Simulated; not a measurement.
# Simulated STM of Ir(100)-(3x1)-Tl surface alloy, part 3 of 3

Wanted: filled- and empty-state images of Ir(100)-(3x1)-Tl surface alloy.

Plane-wave DFT, PBE-D3(BJ), built-in PAW (the session's first sound run).

So far, work function, upper face (eV): step 2 (relaxing the slab) 4.67.

## Step 3: Images and spectra (continued)

Level of this step: plane-wave DFT, PBE-D3(BJ), built-in PAW; Tersoff-Hamann images.

Band density in the ca plane at fractional y = 0.000, with atoms of Ir and Tl within 0.2 Å of it.

Ten steps, logarithmic in the rise over the least value, from '0' (0.00 Å⁻³) to '9' (0.24 Å⁻³), each cell a mean:
```
11222223678886310279998864210000000000000000
12333322467754222146788643210000000000000000
13444322245432133223566532110000000000000000
23444332233321123322344432210000000000000000
12344332346542223322233333210000000000000000
12233323568764212221112333211000000000000000
11122124788886311111113322221000000000000000
11121114788886311111113322221000000000000000
12233323578765212221112332211000000000000000
12344332356642223322223333210000000000000000
23444332234321123322344332210000000000000000
23444322245431133223566432110000000000000000
12333322467653222135787643210000000000000000
12222223678875311269998764210000000000000000
11222114788886310379999974210000000000000000
11222223678875311258998864210000000000000000
12333322456653222236876653210000000000000000
12344322234421123223445543110000000000000000
12344322234321123222344443110000000000000000
12333322356643222235776653210000000000000000
11222223677875211257988864210000000000000000
11222114788886310379999974210000000000000000
```
Columns run along c (16.0 Å, from fractional 0.28 to 0.98 of the cell), rows up along a (8.1 Å). Atoms in or near the plane, at fractional coordinates: Ir at (0.45, 0.00), Ir at (0.45, 0.33), Ir at (0.45, 0.67), Ir at (0.61, 0.00), Ir at (0.61, 0.33), Tl at (0.65, 0.67).

Band density in the ca plane at fractional y = 0.000, with atoms of Ir and Tl within 0.2 Å of it.

Ten steps, logarithmic in the rise over the least value, from '0' (0.00 Å⁻³) to '9' (0.74 Å⁻³), each cell a mean:
```
11223223678886311379988864210000000000000000
12334333467754222246787653210000000000000000
12344432245432233223566543210000000000000000
12344432234321233322344432210000000000000000
12344432246532233322223333210000000000000000
12333333468764222222112333211000000000000000
11222224788886311111113322221000000000000000
11222224788886311111113322221000000000000000
12233333568764322221112333211000000000000000
12344432346642233322223333210000000000000000
12344432234321233322344432210000000000000000
12344432234431233223465543210000000000000000
12334333457653222245787653210000000000000000
12233223677876311369888864210000000000000000
11222224788886310379999974210000000000000000
11233223677775321368988864210000000000000000
12334333456653232236776653210000000000000000
12344432234421233223444443110000000000000000
12344432234421233212344443110000000000000000
12344433356643232235776553210000000000000000
12233323677765321258988864210000000000000000
11222224788886310379999974210000000000000000
```
Columns run along c (16.0 Å, from fractional 0.28 to 0.98 of the cell), rows up along a (8.1 Å). Atoms in or near the plane, at fractional coordinates: Ir at (0.45, 0.00), Ir at (0.45, 0.33), Ir at (0.45, 0.67), Ir at (0.61, 0.00), Ir at (0.61, 0.33), Tl at (0.65, 0.67).

By hand: a state at energy E under a flat barrier decays with κ = 0.512 √(barrier in eV) Å⁻¹. For the window at +0.05 V the mean barrier is 4.69 − (+0.03) = 4.66 eV, so κ = 1.11 Å⁻¹ for states at the zone centre; the fit gives 1.13 Å⁻¹. It is larger, as for states with momentum along the surface, which decay faster.

Over the biases and setpoints the corrugation runs from 0.27 to 1.2 Å.

## Step 4: Varying the input

A run with a changed input: it repeats the earlier run that gave the images with kpoints.mp_grid.grid from [8, 22, 1] to [2, 6, 1]; its output block differs too.

input.yaml

```yaml
crystal:
  lattice:
    - [8.1458701193, 0.0, 0.0]
    - [0.0, 2.7152900398, 0.0]
    - [0.0, 0.0, 23.124]
  atoms:
    - { symbol: Ir, position: [0.1666666667, 0.5, 0.3675834631] }
    - { symbol: Ir, position: [0.5000000017, 0.5, 0.3675834631] }
    - { symbol: Ir, position: [0.8333333317, 0.5, 0.3675834631] }
    - { symbol: Ir, position: [1.7e-09, 0.0, 0.4506140806] }
    - { symbol: Ir, position: [0.3333333317, 0.0, 0.4506140806] }
    - { symbol: Ir, position: [0.6666666667, 0.0, 0.4506140806] }
    - { symbol: Ir, position: [0.1666666667, 0.5, 0.5333539408] }
    - { symbol: Ir, position: [0.5038310187, 0.5, 0.5339361432] }
    - { symbol: Ir, position: [0.8295023146, 0.5, 0.5339361432] }
    - { symbol: Ir, position: [0.0016166063, 0.0, 0.6129497592] }
    - { symbol: Ir, position: [0.3317167271, 0.0, 0.6129497592] }
    - { symbol: Tl, position: [0.6666666667, 0.0, 0.648650704] }
kpoints:
  mp_grid: { grid: [2, 6, 1] }
hamiltonian:
  xc: pbe
  dispersion: d3bj
scf:
  occupations: { method: fermi_dirac, width: 0.05 }
  convergence: { dr2_threshold: 1.0e-09 }
  n_extra_bands: 25
efield:
  axis: 3
  dipole_correction: true
  ramp_position: 0.97
  ramp_width: 0.06
output:
  band_densities: [{ e_range: [-0.4, 0] }, { e_range: [0, 0.4] }]
  write_potential: true
  write_density: true
  volumetric_format: npy
```

Launch:

```bash
$ dft run input.yaml --threads 4 --pin off --max-ram 6144MiB --backend cpu --events-out ev --progress --plain --runs-dir out
```

Numbers of over 12 decimals in the logs are rounded to 6 here.

Output:

```text
[...]
Crystal: 12 atoms, lattice volume = 511.466 Å³
Basis set: ecut = 420 eV, 10099 PW (Γ)
Bands: 125, of which v1, the nominal top of the filled ones, is band 100 counted from 1 (99 counted from 0)
Symmetry: 4 space group operations
[...]
k-points: 8 of 12
[...]
SCF iter   1: F=—  HF=-142731.111871 eV  |F-HF|=—  |Δ(HF+E_count)|=         —  Δρ=8.62e-3  dr2=1.86e0  ethr=1.77e-3  p=0.115 e·Å  D=4.07e-2 V/Å  ΔV_dip=-0.94 eV  dr2_dipole=9.86e-3  V_vac-E_F(+/−)=4.31/5.25 eV  ⟨swp⟩=7.6  Hψ=4191  notcnv=0  defer=49
[...]
SCF iter  11: F=-142731.030862 eV  HF=-142731.030862 eV  |F-HF|=1.78e-9  |Δ(HF+E_count)|=   2.88e-9  Δρ=3.29e-7  dr2=6.32e-10  ethr=1.00e-12  p=0.100 e·Å  D=3.53e-2 V/Å  ΔV_dip=-0.82 eV  dr2_dipole=1.03e-11  V_vac-E_F(+/−)=4.73/5.54 eV  ⟨swp⟩=17.2  Hψ=4374  notcnv=0
SCF 1 converged in 11 iterations: F = -142731.030862 eV  dr2 = 6.32e-10
[...]
SCF converged after 11 iterations
Free energy (F): -142731.030862 eV
[...]
Internal energy: -142730.921825 eV  (E = F + TS)
E sigma→0 (E₀):  -142730.976343 eV
Entropy (-TS):   -0.109037 eV (-9.086 meV/atom)
Fermi energy:    5.022901 eV
Dipole field:    D = 0.035256 V/Å  (p = 0.099653 e·Å, saw-weighted, corrected)
Work function:   Φ+ = 4.7297 eV   Φ− = 5.5449 eV
[...]
--- Band table (eV; the first three rows and the last of 8) ---
  k-point 0: bands = [... 96 lower, 4.3845, 4.6260, 4.7225, 4.8505, 4.9787, 5.0852, 5.2594, 5.3396, ... 21 higher]
  k-point 1: bands = [... 96 lower, 4.1864, 4.2261, 4.4211, 4.7299, 4.7610, 4.9659, 5.0842, 5.1866, ... 21 higher]
  k-point 2: bands = [... 96 lower, 4.6175, 4.6844, 4.8072, 4.8893, 4.9532, 5.2052, 5.2230, 5.4132, ... 21 higher]
  k-point 7: bands = [... 96 lower, 5.5250, 5.5939, 5.8063, 5.8220, 5.8886, 6.0798, 6.6330, 6.6819, ... 21 higher]
--- Band densities, each state counted as filled ---
  window                                       electrons  max residual (eV)  cut levels
  e_range: [-0.4, 0]                            6.666667             2.6e-6           0
  e_range: [0, 0.4]                             5.833333             7.4e-6           0
```

The job ended after 17 s (4 threads of Arm Neoverse V2, shared host; peak memory 1.6 GiB).

| quantity | this run | earlier run | difference |
| --- | --- | --- | --- |
| work function, upper face (eV) | 4.730 | 4.687 | 0.043 |
| work function, lower face (eV) | 5.545 | 5.537 | 0.0077 |
| dipole along the normal (e·Å) | 0.09965 | 0.1039 | -0.0043 |
| decay constant at -0.4 V (Å⁻¹) | 1.208 | 1.191 | 0.017 |
| corrugation at -0.4 V, setpoint from 3 Å (Å) | 0.1946 | 0.5126 | -0.32 |
| decay constant at +0.4 V (Å⁻¹) | 1.343 | 1.173 | 0.17 |
| corrugation at +0.4 V, setpoint from 3 Å (Å) | 1.114 | 0.9673 | 0.15 |

What moves beyond 0.01 in its unit (for the dipole 0.5 % and 5e-5 e·Å, for corrugations under 0.1 Å a tenth of their size): corrugation at -0.4 V, setpoint from 3 Å (-0.318 Å), decay constant at +0.4 V (+0.17 Å⁻¹), corrugation at +0.4 V, setpoint from 3 Å (+0.147 Å), dipole along the normal (-0.00429 e·Å) and work function, upper face (+0.0427 eV), among others.

The change shows in the results, which are not taken further.

## Step 5: Varying the input: accuracy = "high" and basis.xc_grid = 2

Another changed input: it repeats the earlier run that gave the images with accuracy to high and basis.xc_grid to 2; its output block differs too.

input.yaml: that of step 4 with these lines changed.

```diff
@@ -19,3 +19,3 @@
 kpoints:
-  mp_grid: { grid: [2, 6, 1] }
+  mp_grid: { grid: [8, 22, 1] }
 hamiltonian:
@@ -37 +37,4 @@
   volumetric_format: npy
+accuracy: high
+basis:
+  xc_grid: 2
```

Output:

```text
[...]
Crystal: 12 atoms, lattice volume = 511.466 Å³
Basis set: ecut = 420 eV, 10099 PW (Γ), exchange–correlation on 128×48×360 points (8 copies of the dense FFT grid, shifted against one another)
Bands: 125, of which v1, the nominal top of the filled ones, is band 100 counted from 1 (99 counted from 0)
Symmetry: 4 space group operations
[...]
k-points: 60 of 176
[...]
SCF iter   1: F=—  HF=-142731.254911 eV  |F-HF|=—  |Δ(HF+E_count)|=         —  Δρ=8.45e-3  dr2=2.18e0  ethr=1.77e-3  p=0.115 e·Å  D=4.07e-2 V/Å  ΔV_dip=-0.94 eV  dr2_dipole=5.38e-3  V_vac-E_F(+/−)=4.28/5.22 eV  ⟨swp⟩=7.8  Hψ=31525  notcnv=0  defer=387
[...]
SCF iter  11: F=-142731.166853 eV  HF=-142731.166853 eV  |F-HF|=1.60e-9  |Δ(HF+E_count)|=   3.14e-8  Δρ=2.78e-7  dr2=9.49e-10  ethr=1.00e-12  p=0.104 e·Å  D=3.68e-2 V/Å  ΔV_dip=-0.85 eV  dr2_dipole=3.25e-11  V_vac-E_F(+/−)=4.69/5.54 eV  ⟨swp⟩=17.8  Hψ=29688  notcnv=0
SCF 1 converged in 11 iterations: F = -142731.166853 eV  dr2 = 9.49e-10
[...]
SCF converged after 11 iterations
Free energy (F): -142731.166853 eV
[...]
Internal energy: -142731.054099 eV  (E = F + TS)
E sigma→0 (E₀):  -142731.110476 eV
Entropy (-TS):   -0.112754 eV (-9.396 meV/atom)
Fermi energy:    5.058818 eV
Dipole field:    D = 0.036773 V/Å  (p = 0.103940 e·Å, saw-weighted, corrected)
Work function:   Φ+ = 4.6870 eV   Φ− = 5.5373 eV
[...]
--- Band table (eV; the first three rows and the last of 60) ---
  k-point 0: bands = [... 96 lower, 4.3545, 4.6207, 4.7338, 4.8347, 4.9682, 5.0982, 5.2532, 5.3484, ... 21 higher]
  k-point 1: bands = [... 96 lower, 4.4419, 4.6836, 4.7450, 4.8651, 4.9099, 5.0152, 5.0804, 5.3389, ... 21 higher]
  k-point 2: bands = [... 96 lower, 4.4318, 4.4651, 4.6619, 4.7606, 4.8426, 5.0468, 5.1216, 5.2146, ... 21 higher]
  k-point 59: bands = [... 96 lower, 5.5071, 5.6001, 5.7972, 5.8135, 5.8937, 6.0668, 6.6059, 6.6910, ... 21 higher]
--- Band densities, each state counted as filled ---
  window                                       electrons  max residual (eV)  cut levels
  e_range: [-0.4, 0]                            6.465909             4.7e-6           0
  e_range: [0, 0.4]                             5.250000             4.2e-5           0
```

Elapsed: 2.5 min, on 4 threads; peak memory 4.2 GiB.

Numbers from this step:

```yaml
decay_constant_at_minus_0p4_v: 1.190 Å⁻¹
decay_constant_at_plus_0p4_v: 1.172 Å⁻¹
```

Tip height over the top atom over a1 and a2. Constant current at the density 5.516e-05 e/Å^3, sample bias -0.4 V.

Values in Å, 12 rows by 16 columns, each cell a mean:
```
2.91 2.85 2.80 2.80 2.85 2.92 2.96 3.01 3.11 3.18 3.22 3.21 3.14 3.05 2.98 2.94
2.90 2.84 2.79 2.79 2.85 2.91 2.96 3.01 3.10 3.18 3.22 3.20 3.13 3.04 2.97 2.93
2.89 2.83 2.77 2.78 2.83 2.90 2.95 3.00 3.09 3.16 3.20 3.19 3.12 3.03 2.96 2.92
2.88 2.82 2.76 2.76 2.82 2.89 2.94 2.98 3.07 3.15 3.19 3.17 3.11 3.02 2.95 2.91
2.87 2.80 2.74 2.75 2.81 2.88 2.93 2.97 3.06 3.14 3.18 3.16 3.10 3.01 2.94 2.90
2.86 2.80 2.73 2.74 2.80 2.88 2.92 2.97 3.06 3.13 3.17 3.16 3.09 3.00 2.94 2.90
2.87 2.80 2.74 2.74 2.81 2.88 2.92 2.97 3.06 3.14 3.18 3.16 3.09 3.00 2.94 2.90
2.87 2.81 2.75 2.75 2.81 2.88 2.93 2.98 3.07 3.14 3.19 3.17 3.10 3.01 2.95 2.91
2.88 2.82 2.76 2.77 2.83 2.89 2.94 2.99 3.08 3.16 3.20 3.18 3.12 3.02 2.96 2.92
2.90 2.84 2.78 2.78 2.84 2.91 2.95 3.00 3.09 3.17 3.21 3.19 3.13 3.04 2.97 2.93
2.90 2.85 2.79 2.80 2.85 2.91 2.96 3.01 3.10 3.18 3.22 3.20 3.14 3.05 2.98 2.94
2.91 2.85 2.80 2.80 2.86 2.92 2.96 3.01 3.11 3.18 3.23 3.21 3.14 3.05 2.98 2.94
```
Columns: a1 from 0 to 0.984; rows upwards: a2 from 0 to 0.958.

Tip height over the top atom over a1 and a2. Constant current at the density 5.916e-05 e/Å^3, sample bias +0.4 V.

Ten even steps from '_' (2.44 Å) to '@' (3.40 Å):
```
--::::....::::----==++##%%@@@@@@@@##**==----
--::::......::----==++##%%@@@@@@@@##**==----
--::........::----==++##%%@@@@@@@@##**==----
--::........::::--==++##%%@@@@@@@@##**==----
::::........::::----++##%%@@@@@@%%##**==----
::::..____..::::----++**%%@@@@@@%%##++==--::
::....____....::::--++**%%@@@@@@%%##++==--::
::....____....::::--==**%%@@@@@@%%##++==::::
::..________..::::--==**%%@@@@@@%%##++--::::
::..________..::::--==**%%@@@@@@%%##++--::::
....________....::--==**%%@@@@@@%%##++--::::
....________....::--==**##@@@@@@%%##++--::::
....________....::--==**%%@@@@@@%%##++--::::
::..________..::::--==**%%@@@@@@%%##++--::::
::..________..::::--==**%%@@@@@@%%##++--::::
::....____....::::--==**%%@@@@@@%%##++==::::
::....____....::::--++**%%@@@@@@%%##++==--::
::::..____..::::----++**%%@@@@@@%%##++==--::
::::........::::----++##%%@@@@@@%%##**==----
--::........::::--==++##%%@@@@@@@@##**==----
--::........::----==++##%%@@@@@@@@##**==----
--::::......::----==++##%%@@@@@@@@##**==----
--::::....::::----==++##%%@@@@@@@@##**==----
--::::....::::----==++##%%@@@@@@@@##**==----
```
Columns: a1 from 0 to 0.984; rows upwards: a2 from 0 to 0.958.

| quantity | this run | earlier run | difference |
| --- | --- | --- | --- |
| work function, upper face (eV) | 4.687 | 4.687 | 4.9e-5 |
| work function, lower face (eV) | 5.537 | 5.537 | 4.8e-5 |
| dipole along the normal (e·Å) | 0.1039 | 0.1039 | 6.3e-7 |
| decay constant at -0.4 V (Å⁻¹) | 1.190 | 1.191 | -0.0011 |
| corrugation at -0.4 V, setpoint from 3 Å (Å) | 0.5138 | 0.5126 | 0.0012 |
| decay constant at +0.4 V (Å⁻¹) | 1.172 | 1.173 | -0.0013 |
| corrugation at +0.4 V, setpoint from 3 Å (Å) | 0.9691 | 0.9673 | 0.0017 |

Nothing in the table moves by 0.01 in its unit (for the dipole 0.5 % and 5e-5 e·Å).

## Step 6: What came out

- work function: 4.69 eV
- filled states, sample bias -0.05 V, setpoint the mean density at 3 Å: corrugation 0.79 Å, highest over Tl
- filled states, sample bias -0.05 V, setpoint the mean density at 5 Å: corrugation 0.66 Å, highest over Tl
- filled states, sample bias -0.4 V, setpoint the mean density at 3 Å: corrugation 0.51 Å, highest over Tl
- filled states, sample bias -0.4 V, setpoint the mean density at 5 Å: corrugation 0.36 Å, highest over Tl
- filled states, sample bias -1.2 V, setpoint the mean density at 3 Å: corrugation 0.39 Å, highest over Tl
- filled states, sample bias -1.2 V, setpoint the mean density at 5 Å: corrugation 0.27 Å, highest over Tl
- empty states, sample bias +0.05 V, setpoint the mean density at 3 Å: corrugation 1.2 Å, highest over Tl
- empty states, sample bias +0.05 V, setpoint the mean density at 5 Å: corrugation 0.94 Å, highest over Tl
- empty states, sample bias +0.4 V, setpoint the mean density at 3 Å: corrugation 0.97 Å, highest over Tl
- empty states, sample bias +0.4 V, setpoint the mean density at 5 Å: corrugation 0.73 Å, highest over Tl
- empty states, sample bias +1.2 V, setpoint the mean density at 3 Å: corrugation 0.78 Å, highest over Tl
- empty states, sample bias +1.2 V, setpoint the mean density at 5 Å: corrugation 0.53 Å, highest over Tl

**Reading.** The bright spots lie over Tl in the filled states and over Tl in the empty states, with corrugations from 0.27 to 1.2 Å. Between 3 and 5 Å the density falls as exp(−2κz) with κ from 1.11 to 1.23 Å⁻¹, so the current drops by a factor of 9.3 to 12 per ångström. Windows of 0.1 eV or less hold few states of the mesh, so their images are sensitive to sampling. The Tersoff-Hamann model takes an s-wave tip and leaves out forces between tip and sample. The in-plane cell was held at the value typed in, not relaxed. Spin-orbit coupling is left out, which matters for the bands of elements this heavy.

[Logs are printed without paths, hosts, clocks, repeated set-up lines and the standing remarks that a program may print on its own settings, such as how far it seeks lower states.]

[Hosts, paths, dates, database ids (printed as entryN), source tags and the programs' standing remarks are cut or masked in the printed files.]
